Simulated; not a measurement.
**Phonon-limited resistivity of CoRe in the Bh ordering**

The plan: relax CoRe in the Bh ordering, check its phonons, and, if the lattice is stable, compute its Eliashberg function and ρ(T).

Main program and level: unnamed code; DFT PBEsol, scalar-relativistic, plane waves, PAW, in the first sound run; inputs show where later runs differ.

This is a report of a sequence of runs, with most program output left out.

The structure was built from a prototype and need not be the compound's stable phase.

**1. The structure**

It takes space group P-6m2 (No. 187, hexagonal). Conventional cell: a = 2.633 Å, b = 2.633 Å, c = 4.299 Å, α = 90.00°, β = 90.00°, γ = 120.00°. Nearest to Co lie 6 Co at 2.63 Å and 6 Re at 2.63 Å. Nearest to Re lie 6 Re at 2.63 Å and 6 Co at 2.63 Å. Farther neighbours are not listed.

**2. Rough relaxation**

The start is far from rest, so a relaxation with loose thresholds does the first part.

Input file input.yaml:

```yaml
crystal:
  lattice:
    - [2.63281, 0.0, 0.0]
    - [-1.3164, 2.28008, 0.0]
    - [0.0, 0.0, 4.29938]
  atoms:
    - { symbol: Co, position: [0.33333333, 0.66666667, 0.25], spin: 0.82 }
    - { symbol: Re, position: [0.66666667, 0.33333333, 0.75] }
kpoints:
  mp_grid: { grid: [9, 9, 6] }
hamiltonian:
  xc: pbesol
scf:
  occupations: { method: gaussian, width: 0.1 }
output:
  forces: true
  stress: true
  eigenvalues: true
  populations: true
magnetization:
  spin_polarized: true
relax:
  adjacent_minimum: "off"
  f_tol: 0.05
  max_steps: 80
  cell: { stress_tol: 0.5 }
```

On the command line:

```console
> dft run input.yaml --threads 4 --pin off --max-ram 8192MiB --backend cpu --events-out ev --progress --plain --runs-dir out
```

The job ended after 11 s (4 threads of Arm Neoverse V2, shared host; peak memory 0.37 GiB).

The steps of the relaxation:

| step | energy less that of the first step (eV) | largest force component (eV/Å) | pressure (GPa) | volume (Å³) |
| --- | --- | --- | --- | --- |
| 1 | 0.0000 | 0.0000 | -9.91 | 25.81 |
| 2 | -0.0830 | 0.0000 | 3.69 | 24.61 |
| 3 | -0.0852 | 0.0000 | -1.31 | 24.97 |
| 4 | -0.0858 | 0.0000 | -0.02 | 24.87 |
| 5* | -0.0850 | 0.0000 | -0.04 | 24.87 |

Relaxation steps marked * repeat the geometry before them on a plane-wave basis chosen anew for their cell, so energy and pressure can jump there.

Forces are held to the 12 operations that the run works with; a distortion that breaks them can't arise in this run.

| conventional cell, symmetrised | before | after | change |
| --- | --- | --- | --- |
| a (Å) | 2.633 | 2.644 | +0.4 % |
| b (Å) | 2.633 | 2.644 | +0.4 % |
| c (Å) | 4.299 | 4.109 | -4.4 % |
| volume (Å³/atom) | 12.90 | 12.44 | -3.6 % |

Final coordinates:

```
Co Re
1.0
     2.64396    0.00000    0.00000
    -1.32198    2.28974    0.00000
     0.00000    0.00000    4.10866
Co Re
1 1
Direct
  0.33333 0.66667 0.25000
  0.66667 0.33333 0.75000
```

Numbers from this step:

- magnetization: 0.2879 μB
- absolute magnetization: 0.4075 μB
- site moments: 0.3461, -0.03240 μB
- pressure: -0.04381 GPa
- volume per atom: 12.44 Å³
- metallic on mesh: yes
- gap on the k-mesh: 0 eV

The largest force is now zero by symmetry and the largest stress component 0.10 GPa.

**3. Relaxing cell and atoms**

The structure is brought to rest under this functional.

input.yaml, the sections that differ from step 2:

```yaml
crystal:
  lattice:
    - [2.6439570511, -2.899e-06, 0.0]
    - [-1.321976015, 2.2897354223, 0.0]
    - [0.0, 0.0, 4.108661296]
  atoms:
    - { symbol: Co, position: [0.3333333333, 0.6666666667, 0.25], spin: 0.38 }
    - { symbol: Re, position: [0.6666666667, 0.3333333333, 0.75] }
kpoints:
  mp_grid: { grid: [12, 12, 8] }
relax:
  adjacent_minimum: "off"
  f_tol: 0.005
  max_steps: 80
  cell: { stress_tol: 0.05 }
# hamiltonian, scf, output, magnetization: as in step 2
```

Wall time 16 s (4 threads); peak memory 0.44 GiB; 59 s of CPU time.

Relaxation path:

| step | energy less that of the first step (eV) | largest force component (eV/Å) | pressure (GPa) | volume (Å³) |
| --- | --- | --- | --- | --- |
| 1 | 0.0000 | 0.0000 | -0.51 | 24.87 |
| 2 | -0.0005 | 0.0000 | -0.01 | 24.83 |
| 3 | -0.0005 | 0.0000 | -0.02 | 24.83 |
| 4 | -0.0005 | 0.0000 | -0.02 | 24.83 |

The log counts 1 steps on a newly chosen plane-wave basis, not all of them marked here; energy and pressure can jump at such steps.

| conventional cell, symmetrised | before | after | change |
| --- | --- | --- | --- |
| a (Å) | 2.644 | 2.646 | +0.1 % |
| b (Å) | 2.644 | 2.646 | +0.1 % |
| c (Å) | 4.109 | 4.094 | -0.4 % |
| volume (Å³/atom) | 12.44 | 12.42 | -0.2 % |

The relaxed structure:

```xyz
2
Lattice="2.6465 0.0000 0.0000 -1.3232 2.2919 0.0000 0.0000 0.0000 4.0941" Properties=species:S:1:pos:R:3 pbc="T T T"
Co    0.0000    1.5279    1.0235
Re    1.3232    0.7640    3.0706
```

This step gave:

| Property | Result |
| --- | --- |
| pressure | -0.01725 GPa |
| volume per atom | 12.42 Å³ |

The largest force is now zero by symmetry and the largest stress component 0.018 GPa.

**4. Tight relaxation**

No force is left; the cell is relaxed once more with another smearing and tight thresholds.

Input file input.yaml:

```yaml
crystal:
  lattice:
    - [2.646468788, -2.9017e-06, 0.0]
    - [-1.323231881, 2.2919106516, 0.0]
    - [0.0, 0.0, 4.0940942599]
  atoms:
    - { symbol: Co, position: [0.3333333333, 0.6666666667, 0.25] }
    - { symbol: Re, position: [0.6666666667, 0.3333333333, 0.75] }
kpoints:
  mp_grid: { grid: [12, 12, 8] }
hamiltonian:
  xc: pbesol
scf:
  occupations: { method: methfessel_paxton, width: 0.2 }
output:
  forces: true
  stress: true
  eigenvalues: true
  write_density: true
  write_potential: true
  elf: true
  volumetric_format: npy
relax:
  adjacent_minimum: "off"
  f_tol: 0.001
  max_steps: 60
  cell: { stress_tol: 0.01 }
```

The job ended after 5.1 s (4 threads; peak memory 0.39 GiB).

Little changed from the start: no atom moved by 0.005 Å and no cell edge by 0.1 %.

This step gave:

- pressure: 0.002424 GPa
- volume per atom: 12.41 Å³

Valence density in the ac plane at fractional y = 0.333, with atoms of Re within 0.2 Å of it. It is the smooth field of the valence electrons, not physical close to the nuclei.

Values in e/Å³, 21 rows by 14 columns:
```
0.4 0.4 0.3 0.3 0.4 0.5 0.6 0.9 1.3 1.5 1.4 1.1 0.8 0.5
0.6 0.4 0.4 0.4 0.4 0.6 1.1 1.9 2.9 3.5 3.3 2.6 1.6 0.9
0.8 0.5 0.4 0.4 0.6 1.0 2.0 3.6 5.2 5.9 5.8 4.7 3.0 1.6
1.1 0.6 0.5 0.5 0.7 1.4 3.0 5.2 6.7 7.0 6.9 6.3 4.5 2.4
1.3 0.7 0.5 0.5 0.8 1.7 3.6 5.9 6.9 6.6 6.7 6.8 5.2 2.8
1.2 0.6 0.5 0.5 0.8 1.6 3.4 5.7 6.9 6.8 6.9 6.6 5.0 2.7
0.9 0.6 0.5 0.5 0.6 1.2 2.5 4.5 6.1 6.7 6.6 5.7 3.8 2.0
0.7 0.5 0.4 0.4 0.5 0.8 1.5 2.7 4.0 4.8 4.6 3.6 2.3 1.2
0.5 0.4 0.4 0.4 0.4 0.5 0.8 1.3 1.9 2.3 2.2 1.7 1.1 0.7
0.4 0.3 0.3 0.3 0.4 0.4 0.5 0.7 0.8 1.0 0.9 0.8 0.6 0.5
0.3 0.3 0.3 0.3 0.3 0.4 0.4 0.4 0.5 0.5 0.5 0.5 0.4 0.4
0.4 0.4 0.4 0.4 0.4 0.4 0.3 0.3 0.3 0.3 0.3 0.3 0.3 0.3
0.4 0.5 0.6 0.5 0.5 0.4 0.4 0.3 0.3 0.3 0.3 0.3 0.3 0.4
0.5 0.7 0.9 0.9 0.7 0.5 0.4 0.3 0.3 0.3 0.3 0.3 0.3 0.4
0.6 1.0 1.3 1.2 0.9 0.6 0.4 0.3 0.3 0.3 0.3 0.3 0.3 0.4
0.7 1.1 1.4 1.3 1.0 0.6 0.4 0.3 0.3 0.3 0.3 0.3 0.3 0.4
0.6 0.9 1.1 1.1 0.8 0.6 0.4 0.3 0.3 0.3 0.3 0.3 0.3 0.4
0.5 0.6 0.7 0.7 0.6 0.5 0.4 0.3 0.3 0.3 0.3 0.3 0.3 0.4
0.4 0.4 0.4 0.4 0.4 0.4 0.3 0.3 0.3 0.3 0.3 0.3 0.3 0.3
0.3 0.3 0.3 0.4 0.4 0.4 0.4 0.4 0.4 0.4 0.4 0.4 0.4 0.4
0.4 0.3 0.3 0.3 0.3 0.4 0.4 0.5 0.6 0.7 0.6 0.6 0.5 0.4
```
Columns run along a (2.6 Å), rows up along c (4.1 Å). Atoms in or near the plane, at fractional coordinates: Re at (0.67, 0.75).

Electrostatic potential energy in the ac plane at fractional y = 0.333, with atoms of Re within 0.2 Å of it. With pseudopotentials it is smooth inside the atoms' cores, unlike the true potential.

Ten even steps from '0' (-51 eV) to '9' (24 eV):
```
99999987655678
89999864322357
78998742100135
68998631000014
68998520000013
68998520000013
78998631000024
89998753211246
89999876444568
99999988777789
99999999988999
99999999999999
98888999999999
87778899999999
87667899999999
87667899999999
87777899999999
98888999999999
99999999999999
99999999999999
99999998888889
```
Columns run along a (2.6 Å; values clipped at the 3rd and 97th percentile), rows up along c (4.1 Å). Atoms in or near the plane, at fractional coordinates: Re at (0.67, 0.75).

ELF in the ac plane at fractional y = 0.333, with atoms of Re within 0.2 Å of it. It is the smooth field of the valence electrons, not physical close to the nuclei.

Ten even steps from '0' (0.15) to '9' (0.74):
```
23332112454321
12332136899752
12331268999984
32332489867996
32332589623897
32332489745897
22331379988995
12331147999963
12332114677531
23333211232211
32222322111223
10001233323332
00000012333321
00000001233210
00000001222200
00110001222100
00000001222210
00000012333320
10000123333332
21111233222233
33223221111112
```
Columns run along a (2.6 Å), rows up along c (4.1 Å). Atoms in or near the plane, at fractional coordinates: Re at (0.67, 0.75).

The largest force is now zero by symmetry and the largest stress component 0.0055 GPa, small enough for phonons.

**5. Lattice stability: q 2×2×1, k 8×8×4**

Couplings are defined for a stable lattice alone, so phonons come first.

Input file input.yaml:

```yaml
crystal:
  lattice:
    - [2.6461107208, -2.9013e-06, 0.0]
    - [-1.3230528478, 2.2916005561, 0.0]
    - [0.0, 0.0, 4.0944028294]
  atoms:
    - { symbol: Co, position: [0.3333333333, 0.6666666667, 0.25] }
    - { symbol: Re, position: [0.6666666667, 0.3333333333, 0.75] }
kpoints:
  mp_grid: { grid: [8, 8, 4] }
hamiltonian:
  xc: pbesol
scf:
  occupations: { method: methfessel_paxton, width: 0.2 }
output:
  eigenvalues: true
phonons:
  method: dfpt
  qmesh: [2, 2, 1]
  temperatures: { t_max: 1000, t_step: 50 }
  qpath:
    path:
      - [[0.0, 0.0, 0.0], [0.5, 0.0, 0.0], [0.33333333, 0.33333333, 0.0], [0.0, 0.0, 0.0], [0.0, 0.0, 0.5], [0.5, 0.0, 0.5], [0.33333333, 0.33333333, 0.5], [0.0, 0.0, 0.5]]
      - [[0.5, 0.0, 0.5], [0.5, 0.0, 0.0]]
      - [[0.33333333, 0.33333333, 0.5], [0.33333333, 0.33333333, 0.0]]
    npoints: 10
```

Elapsed: 11 s, on 4 threads; peak memory 0.5 GiB.

Numbers from this step:

```
zero point energy                                                              : 0.06137 eV/cell
share of imaginary modes in the plain interpolation between solved wavevectors : 0
highest frequency, solved or plainly interpolated                              : 259.1 cm⁻¹
Debye temperature (second moment)                                              : 323 K
```

Solved on the 2×2×1 mesh alone; all other wavevectors are interpolated, and an axis with one point has no dispersion of its own. The phonon branches at the labelled points (cm⁻¹):

| point | branch 1 | branch 2 | branch 3 | branch 4 | branch 5 | branch 6 |
| --- | --- | --- | --- | --- | --- | --- |
| Γ | 0 | 0 | 0 | 170 | 170 | 259 |
| halfway | 59 | 88 | 148 | 168 | 195 | 252 |
| M | 80 | 116 | 167 | 203 | 223 | 249 |
| halfway | 115 | 120 | 176 | 199 | 211 | 250 |
| K | 115 | 169 | 177 | 189 | 196 | 252 |
| halfway | 81 | 97 | 157 | 173 | 197 | 251 |
| Γ | 0 | 0 | 0 | 170 | 170 | 259 |
| halfway | 54 | 54 | 83 | 161 | 161 | 246 |
| A | 83 | 83 | 127 | 148 | 148 | 226 |
| halfway | 85 | 122 | 156 | 168 | 178 | 238 |
| L | 87 | 116 | 164 | 204 | 222 | 249 |
| halfway | 116 | 124 | 173 | 200 | 210 | 250 |
| H | 115 | 177 | 177 | 189 | 189 | 252 |
| halfway | 100 | 120 | 161 | 176 | 182 | 240 |
| A | 83 | 83 | 127 | 148 | 148 | 226 |
| jump to L | 87 | 116 | 164 | 204 | 222 | 249 |
| halfway | 84 | 116 | 165 | 204 | 222 | 249 |
| M | 80 | 116 | 167 | 203 | 223 | 249 |
| jump to H | 115 | 177 | 177 | 189 | 189 | 252 |
| halfway | 115 | 172 | 177 | 189 | 193 | 252 |
| K | 115 | 169 | 177 | 189 | 196 | 252 |

Lowest modes at the softest wavevector of the mesh. Modes at q = (0.500, 0.000, 0.000), with each element's share of the kinetic energy:

| mode | frequency (cm⁻¹) | Co % | Re % |
| --- | --- | --- | --- |
| 1 | 80.4 | 5 | 95 |
| 2 | 115.6 | 0 | 100 |
| 3 | 167.0 | 95 | 5 |
| 4 | 203.3 | 98 | 2 |
| 5 | 222.6 | 2 | 98 |
| 6 | 249.2 | 100 | 0 |

Displacements in mode 1 (80.4 cm⁻¹), the largest set to 1, in the home cell:
```
Co1  0.24 -0.41  0.00
Re2  0.58 -1.00  0.00
```

Displacements in mode 2 (115.6 cm⁻¹), the largest set to 1, in the home cell:
```
Co1  0.00  0.00 -0.11
Re2  0.00  0.00 -1.00
```

Among the solved wavevectors the lowest mode, translations apart, is 80.4 cm⁻¹, so these are real on this k mesh.

**6. Resistivity: q 2×2×1, k 8×8×4, scattering 12×12×8**

The cheapest meshes give a first estimate and the cost of a run.

Changes to input.yaml since step 5:

```diff
@@ -26 +26,5 @@
     npoints: 10
+  electrical_resistivity:
+    mesh: [12, 12, 8]
+    temperatures: [20.0, 50.0, 77.0, 100.0, 150.0, 200.0, 300.0, 400.0, 600.0, 800.0]
+  electron_occupations: "off"
```

Wall time 50 s (4 threads); peak memory 0.64 GiB; 3.1 min of CPU time.

This step gave:

| Item | Value |
| --- | --- |
| resistivity at 300 K | 17.33 μΩ cm, mean of the axes |
| coupling constant λ | 0.5498 |
| density of states at the Fermi level | 1.117 states/eV a spin and cell |
| log mean phonon energy ħω_log | 16.67 meV |
| transport coupling constant λ_tr | 0.722, 0.722, 0.6037 (xx, yy, zz) |
| Drude plasma energy | 6.718, 6.718, 5.871 eV (xx, yy, zz) |
| resistivity times mean free path | 5.402, 5.402, 6.001 × 10⁻¹⁶ Ω m² (xx, yy, zz) |
| second-moment phonon energy ħω₂ | 19.62 meV, from the broadened α²F curve |
| coupling λ by branch | 0.16, 0.0765, 0.0947, 0.0918, 0.0768, 0.0501 (branches by rank of frequency) |

Resistivity, by row:

| T (K) | ρ_xx (μΩ cm) | ρ_yy | ρ_zz | ρ by Ziman's lowest order, mean | ρ by relaxation times, mean | within 2 % of the coarser mesh |
| --- | --- | --- | --- | --- | --- | --- |
| 20 | 0.01308 | 0.01308 | 0.01637 | 0.04485 | 0.01604 | no |
| 50 | 0.6003 | 0.6003 | 0.7871 | 1.083 | 0.674 | no |
| 77 | 2.004 | 2.004 | 2.552 | 2.898 | 2.178 | no |
| 100 | 3.508 | 3.508 | 4.407 | 4.661 | 3.766 | no |
| 150 | 6.872 | 6.872 | 8.547 | 8.513 | 7.307 | no |
| 200 | 10.07 | 10.07 | 12.49 | 12.21 | 10.68 | no |
| 300 | 16.05 | 16.05 | 19.89 | 19.21 | 16.99 | no |
| 400 | 21.77 | 21.77 | 26.96 | 25.95 | 23.03 | no |
| 600 | 32.92 | 32.92 | 40.67 | 39.03 | 34.79 | no |
| 800 | 43.93 | 43.93 | 54.18 | 51.88 | 46.41 | no |

By its own test the run is not converged in the mesh. λ = 0.550 and 17.3 μΩ cm at 300 K. The run's own test puts 32 % between its two finest meshes on the component of the resistivity at 300 K that moves most, so it is not converged. By the run's own test λ moves by 16 % between its two finest scattering meshes.

**7. Resistivity: q 3×3×2, k 9×9×6, scattering 18×18×8**

The next rung changes the q mesh, which sets the reach of the force constants and couplings; the k mesh of the density and its response; the scattering mesh, which samples the Fermi surface; the phonon self-energy between the q points, now taken in.

Changes to input.yaml since step 6:

```diff
@@ -9,3 +9,3 @@
 kpoints:
-  mp_grid: { grid: [8, 8, 4] }
+  mp_grid: { grid: [9, 9, 6] }
 hamiltonian:
@@ -18,3 +18,3 @@
   method: dfpt
-  qmesh: [2, 2, 1]
+  qmesh: [3, 3, 2]
   temperatures: { t_max: 1000, t_step: 50 }
@@ -27,4 +27,3 @@
   electrical_resistivity:
-    mesh: [12, 12, 8]
+    mesh: [18, 18, 8]
     temperatures: [20.0, 50.0, 77.0, 100.0, 150.0, 200.0, 300.0, 400.0, 600.0, 800.0]
-  electron_occupations: "off"
```

The job ended after 3.4 min (4 threads; peak memory 1.8 GiB).

Numbers from this step:

```
zero point energy                                 : 0.06768 eV/cell
highest frequency, solved or plainly interpolated : 286.1 cm⁻¹
Debye temperature (second moment)                 : 355 K
resistivity at 300 K                              : 12.68 μΩ cm, mean of the axes
coupling constant λ                               : 0.4516
density of states at the Fermi level              : 1.2 states/eV a spin and cell
log mean phonon energy ħω_log                     : 18.11 meV
transport coupling constant λ_tr                  : 0.5803, 0.5803, 0.5124 (xx, yy, zz)
Drude plasma energy                               : 6.932, 6.932, 5.87 eV (xx, yy, zz)
resistivity times mean free path                  : 5.115, 5.115, 6.033 × 10⁻¹⁶ Ω m² (xx, yy, zz)
second-moment phonon energy ħω₂                   : 21.45 meV, from the broadened α²F curve
coupling λ by branch                              : 0.12, 0.0785, 0.0793, 0.0668, 0.0658, 0.041 (branches by rank of frequency)
```

By its own test the run is not converged in the mesh. λ = 0.452 and 12.7 μΩ cm at 300 K, against 0.550 and 17.3 in the run with q 2×2×1, k 8×8×4, scattering 12×12×8 (-17.9 % and -26.8 %). N(E_F) moves by +7.4 % and the coupling-weighted phonon energy by +9.3 %; λ goes as N/ω², which would give -10.1 % if the matrix elements stayed. The run's own test puts 31 % between its two finest meshes on the component of the resistivity at 300 K that moves most, more than that change.

**8. Relaxing tightly for phonons (PBEsol+D3(BJ), PAW)**

The cell is relaxed again with the dispersion correction; in a dense metal this tests the correction and need not improve the cell.

This step: DFT PBEsol+D3(BJ), scalar-relativistic, plane waves, PAW.

Input file input.yaml:

```yaml
crystal:
  lattice:
    - [2.646468788, -2.9017e-06, 0.0]
    - [-1.323231881, 2.2919106516, 0.0]
    - [0.0, 0.0, 4.0940942599]
  atoms:
    - { symbol: Co, position: [0.3333333333, 0.6666666667, 0.25] }
    - { symbol: Re, position: [0.6666666667, 0.3333333333, 0.75] }
kpoints:
  mp_grid: { grid: [12, 12, 8] }
hamiltonian:
  xc: pbesol
  dispersion: d3bj
scf:
  occupations: { method: methfessel_paxton, width: 0.2 }
output:
  forces: true
  stress: true
  eigenvalues: true
relax:
  adjacent_minimum: "off"
  f_tol: 0.001
  max_steps: 60
  cell: { stress_tol: 0.01 }
```

Wall time 9.4 s (4 threads); peak memory 0.39 GiB.

The steps of the relaxation:

| step | energy less that of the first step (eV) | largest force component (eV/Å) | pressure (GPa) | volume (Å³) |
| --- | --- | --- | --- | --- |
| 1 | 0.0000 | 0.0000 | -7.18 | 24.83 |
| 2 | -0.0090 | 0.0000 | 3.92 | 24.06 |
| 3 | -0.0123 | 0.0000 | -0.18 | 24.33 |
| 4 | -0.0123 | 0.0000 | -0.02 | 24.32 |
| 5 | -0.0123 | 0.0000 | 0.00 | 24.32 |
| 6 | -0.0118 | 0.0000 | -0.02 | 24.32 |
| 7 | -0.0118 | 0.0000 | 0.00 | 24.32 |
| 8 | -0.0118 | 0.0000 | 0.00 | 24.32 |

The log counts 2 steps on a newly chosen plane-wave basis, not all of them marked here; energy and pressure can jump at such steps.

| conventional cell, symmetrised | before | after | change |
| --- | --- | --- | --- |
| a (Å) | 2.646 | 2.629 | -0.7 % |
| b (Å) | 2.646 | 2.629 | -0.7 % |
| c (Å) | 4.094 | 4.064 | -0.7 % |
| volume (Å³/atom) | 12.42 | 12.16 | -2.1 % |

Final coordinates:

```xyz
2
Lattice="2.6286 0.0000 0.0000 -1.3143 2.2764 0.0000 0.0000 0.0000 4.0636" Properties=species:S:1:pos:R:3 pbc="T T T"
Co    0.0000    1.5176    1.0159
Re    1.3143    0.7588    3.0477
```

Numbers from this step:

| Property | Result |
| --- | --- |
| pressure | -5.93e-4 GPa |
| volume per atom | 12.16 Å³ |

The largest force is now zero by symmetry and the largest stress component 8.1e-4 GPa, small enough for phonons.

(Part 1 of 2 ends here.)

[Logs are printed without paths, hosts, clocks, repeated set-up lines and the standing remarks that a program may print on its own settings, such as how far it seeks lower states.]

[Hosts, paths, dates, database ids (printed as entryN), source tags and the programs' standing remarks are cut or masked in the printed files.]
